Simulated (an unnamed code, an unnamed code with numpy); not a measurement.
# Ga4SbAs3 (ordered alloy, x = 0.25, cubic ordering, run in its primitive cell, cell built by hand): band edges, effective masses and transport, part 2 of 2

Wanted: the gap, valleys, effective masses and constant-relaxation-time transport of Ga4SbAs3 (ordered alloy, x = 0.25, cubic ordering, run in its primitive cell, cell built by hand).

unnamed code; DFT r2SCAN, scalar-relativistic, plane waves, PAW; PAW set soft_1.

So far, gap on the ground-state mesh (eV): step 2 (a first look on a coarse mesh) 0.812; step 3 (relaxing cell and atoms) 0.400; step 4 (relaxing cell and atoms, k-mesh 6×6×6, smearing width 0.02 eV) 0.437; step 7 (k-mesh 6×6×6, smearing width 0.01 eV, other band count) 0.437.

The structure was built from a prototype and need not be the compound's stable phase.

## 8. Boltzmann transport at constant relaxation time

Boltzmann transport with one relaxation time: doping only moves the chemical potential, and τ drops out of the Seebeck and Hall coefficients.

This step: DFT r2SCAN, scalar-relativistic, plane waves, PAW; PAW set soft_1 (unnamed code with numpy post-processing).

This step gave:

```yaml
hole_density_of_states_mass_at_300_k: 0.754 m_e, all valleys
electron_density_of_states_mass_at_300_k: 0.065 m_e, all valleys; rough where light
gap_used: 0.4369 eV
```

Rigid bands, constant relaxation time; rows that the mesh does not resolve are left out; x, y and z agree. Transport, by row:

```csv
T (K),"doping (cm^-3, + holes)",mu - E_VBM (eV),S x (uV/K),sigma/tau x (1/(Ω m s)),kappa_e/tau x (W/(m K s)),S² sigma/tau x (W/(m K² s)),"R_H, B along z (cm³/C)",Lorenz number (1e-8 V²/K²),conductivity mass (m_e),minority/majority carriers,mean S with tau ~ 1/DOS (uV/K)
300,-1.00e21,1.343,-26,1.04e20,7.58e14,7.05e10,-0.00593,2.42,0.27,4.50e-25,-7.6
300,-3.00e20,1.132,-45.1,3.75e19,2.76e14,7.62e10,-0.0195,2.45,0.225,5.20e-21,5.3
300,-1.00e20,0.9771,-48,1.55e19,1.21e14,3.57e10,-0.0623,2.6,0.182,6.30e-18,-3.1
300,1.00e17,0.1318,697.8,7.58e15,5.00e10,3.69e9,87,2.2,0.372,3.10e-5,577.3
300,1.00e18,0.072,500.6,7.56e16,4.83e11,1.90e10,8.69,2.13,0.373,3.10e-7,390
300,3.00e18,0.0429,407.9,2.26e17,1.43e12,3.76e10,2.88,2.12,0.374,3.30e-8,299.1
300,1.00e19,0.0096,310.4,7.42e17,4.62e12,7.14e10,0.849,2.08,0.38,2.80e-9,208
300,3.00e19,-0.0243,228.3,2.16e18,1.29e13,1.13e11,0.269,1.98,0.391,2.50e-10,146.4
300,1.00e20,-0.0723,142.6,7.06e18,3.96e13,1.43e11,0.0731,1.87,0.399,1.20e-11,111.2
300,3.00e20,-0.151,67.9,2.08e19,1.40e14,9.59e10,0.0222,2.24,0.406,1.80e-13,45.9
300,1.00e21,-0.3138,45.5,6.40e19,4.81e14,1.32e11,0.00591,2.51,0.441,1.00e-16,13.6
600,-1.00e21,1.334,-51.7,1.03e20,1.43e15,2.75e11,-0.00588,2.33,0.275,4.10e-13,-13.8
600,-3.00e20,1.113,-80.9,3.68e19,5.75e14,2.41e11,-0.0202,2.61,0.23,9.80e-11,6.4
600,-1.00e20,0.955,-86.1,1.54e19,2.61e14,1.14e11,-0.0622,2.82,0.183,6.30e-9,17.7
600,-3.00e19,0.7923,-77.8,6.42e18,1.13e14,3.89e10,-0.212,2.94,0.132,4.90e-7,18.4
600,-1.00e18,0.4366,-237.7,3.59e17,4.99e12,2.03e10,-6.24,2.32,0.0797,0.014,-185.8
600,1.00e17,0.3016,-99.6,4.72e16,8.65e12,4.68e8,-31.6,30.6,-,0.48,-376.2
600,1.00e18,0.2154,501.6,7.82e16,5.85e12,1.97e10,3.66,12.5,0.367,0.017,-319.4
600,3.00e18,0.159,494.2,2.14e17,4.21e12,5.23e10,2.29,3.28,0.396,0.002,98
600,1.00e19,0.0955,402.4,7.04e17,8.47e12,1.14e11,0.728,2,0.4,1.80e-4,292.3
600,3.00e19,0.0348,310.8,2.10e18,2.40e13,2.03e11,0.241,1.9,0.402,1.80e-5,243.9
600,1.00e20,-0.0408,212.9,6.94e18,8.16e13,3.14e11,0.0697,1.96,0.406,1.30e-6,162.5
600,3.00e20,-0.1353,133.4,2.04e19,2.70e14,3.63e11,0.022,2.21,0.415,6.80e-8,85.6
600,1.00e21,-0.3016,83.7,6.47e19,9.20e14,4.53e11,0.006,2.37,0.436,8.10e-10,38.7
900,-3.00e20,1.086,-113.6,3.60e19,8.40e14,4.65e11,-0.0204,2.59,0.235,3.80e-7,9
900,-1.00e20,0.9175,-128.8,1.48e19,4.10e14,2.46e11,-0.0641,3.07,0.19,1.00e-5,23.9
900,-3.00e19,0.7467,-131.7,5.99e18,1.77e14,1.04e11,-0.223,3.29,0.141,3.00e-4,-0.4
900,-1.00e19,0.5993,-156.1,2.56e18,6.97e13,6.23e10,-0.664,3.03,0.111,0.006,-62.9
900,-3.00e18,0.4749,-201.2,9.73e17,3.95e13,3.94e10,-1.92,4.51,-,0.091,-141.2
900,-1.00e18,0.4114,-189.7,5.51e17,4.76e13,1.98e10,-3.23,9.59,-,0.41,-192.2
900,-1.00e17,0.3779,-138,4.21e17,5.79e13,8.01e9,-3.77,15.3,-,0.91,-220.9
900,1.00e17,0.3705,-119.4,4.00e17,6.04e13,5.71e9,-3.81,16.8,-,0.91,-227.2
900,1.00e18,0.3393,-9.2,3.42e17,6.98e13,28900000,-3.41,22.7,-,0.42,-252.9
900,3.00e18,0.2869,233.7,3.50e17,6.99e13,1.91e10,-1.1,22.2,-,0.11,-283.2
900,1.00e19,0.2009,408.5,7.33e17,4.40e13,1.22e11,0.447,6.67,0.39,0.013,-193.3
900,3.00e19,0.1135,362,2.06e18,4.81e13,2.70e11,0.217,2.59,0.41,0.0014,111.6
900,1.00e20,0.0095,268.1,6.78e18,1.29e14,4.87e11,0.0664,2.11,0.416,1.10e-4,185.1
900,3.00e20,-0.1051,185.4,2.00e19,3.91e14,6.89e11,0.0214,2.17,0.422,8.50e-6,123.1
900,1.00e21,-0.2841,116,6.47e19,1.28e15,8.70e11,0.00596,2.2,0.436,2.50e-7,66.1
```

Mean of the diagonal. Seebeck coefficient against p-type doping:

```csv
p-type doping (cm^-3),300 K (μV/K),600 K (μV/K),900 K (μV/K)
1.0e17,698,-99.6,-119
1.0e18,501,502,-9.2
3.0e18,408,494,234
1.0e19,310,402,408
3.0e19,228,311,362
1.0e20,143,213,268
3.0e20,67.9,133,185
1.0e21,45.5,83.7,116
```

Table of density of states by energy, zero at the valence-band maximum; read off at these points:

```csv
energy (eV),density of states (states/eV/cell)
-1.50,3.81
-1.42,4.01
-1.40,3.40
-1.30,3.27
-1.22,3.75
-1.20,2.67
-1.10,3.55
-1.02,6.21
-1.00,4.88
-0.98,5.69
-0.92,5.42
-0.90,3.95
-0.80,2.32
-0.70,1.78
-0.60,1.69
-0.50,1.53
-0.40,1.44
-0.30,1.15
-0.20,0.674
-0.10,0.513
0.00,0.009
0.10,0
0.20,0
0.30,0
0.40,0
0.50,0.005
0.60,0.00700
0.70,0.0290
0.80,0.058
0.90,0.072
1.00,0.239
1.10,0.188
1.20,0.611
1.30,0.948
1.40,0.941
1.50,1.56
1.60,1.29
1.70,2.20
1.80,3.34
1.90,3.45
```

The hot, lightly doped rows show conduction by both carriers. Its onset is set by the gap, which a semilocal level does not get right.

Settings: bands on 8×8×8 points, 274 star functions (5 a point), sums on 55×55×55; no shift of the gap.

The thermal density-of-states mass of electrons, 0.065 mₑ, differs from 0.035 mₑ from the curvature and the valley count: the sum on the mesh is rough for so light a band.

## 9. Summary of results

```json
{"gap": "0.437 eV, direct", "valence-band maximum": "Γ", "conduction-band minimum": "Γ", "electron masses (mₑ)": "0.0348, 0.0348, 0.0348", "hole masses along [100], from the top branch down (mₑ)": "0.319, 0.319, 0.0319", "hole masses along [111], from the top branch down (mₑ)": "0.736, 0.736, 0.0287", "Seebeck coefficient at 300 K, p-type 1e19 cm⁻³ (x, y, z)": "310, 310, 310 µV/K"}
```

**Reading.** Ga4SbAs3 (ordered alloy, x = 0.25, cubic ordering, run in its primitive cell, cell built by hand) has a direct gap of 0.44 eV at this level, from Γ to Γ, with conductivity masses of 0.035 mₑ (from the curvature) for electrons and 0.37 mₑ (thermal average) for holes. The conduction valley is nearly isotropic. It turns non-parabolic quickly (2.5 per eV), so the mass rises with filling. The valence top is 3-fold degenerate, so holes have several branches whose masses depend on direction. Spin–orbit coupling, left out here, would split a branch off, which lowers the hole density of states and the p-type Seebeck coefficient. At 1e20 cm⁻³ and 300 K the power factor over τ is larger for holes, by a factor of 4.0; equal relaxation times are assumed, which favours heavy bands. At low doping and high temperature, carriers excited across this gap cut the Seebeck coefficient and raise the Lorenz number. In a two-band k·p picture mₑ/m* = 1 + E_P/E_g, which gives a Kane energy of 12 eV: the mass scales with the gap, so a level that opens the gap makes the electrons heavier. Between 1e17 and 1e18 cm⁻³ the Seebeck coefficient of holes falls by 197 µV/K, the (k/e) ln 10 = 198 µV/K a decade of a non-degenerate gas. Semilocal functionals usually give gaps that are too small, and light masses that are too light along with them. Spin–orbit coupling is left out, which can shift and split bands of the heavier elements. The PAW files were made for PBE, whichever functional acts on the valence electrons. One small ordered cell stands for the alloy; a random alloy has other splittings and another bowing.

Measured cost of this study's runs, whether or not they are used above (unnamed code, r2SCAN, Ga4SbAs3, 8 atoms, cutoff 500 eV), all on 4 threads of Intel Xeon at 2.50GHz (Skylake/Cascade Lake), shared host:

| run | k-mesh | dense mesh | runs | wall time |
| --- | --- | --- | --- | --- |
| SCF | 4×4×4 | – | 1 | 14 s |
| cell relaxation | 4×4×4 | – | 1 | 61 s |
| cell relaxation | 6×6×6 | – | 2 | 69 s to 2.2 min each |
| SCF, dense-mesh levels and bands, from a saved state | 6×6×6 | 8×8×8 | 1 | 73 s |
| SCF and states at listed k-points, from a saved state | 6×6×6 | – | 1 | 3 min |

Each time is that of one step. Some steps read the files of earlier runs, which need not all be listed here.

[Launcher and loader lines and one remark on files are left out of these logs.]

[Logs are printed without paths, hosts, clocks, repeated set-up lines and the standing remarks that a program may print on its own settings, such as how far it seeks lower states.]

[Hosts, paths, dates, database ids (printed as entryN), source tags and the programs' standing remarks are cut or masked in the printed files.]
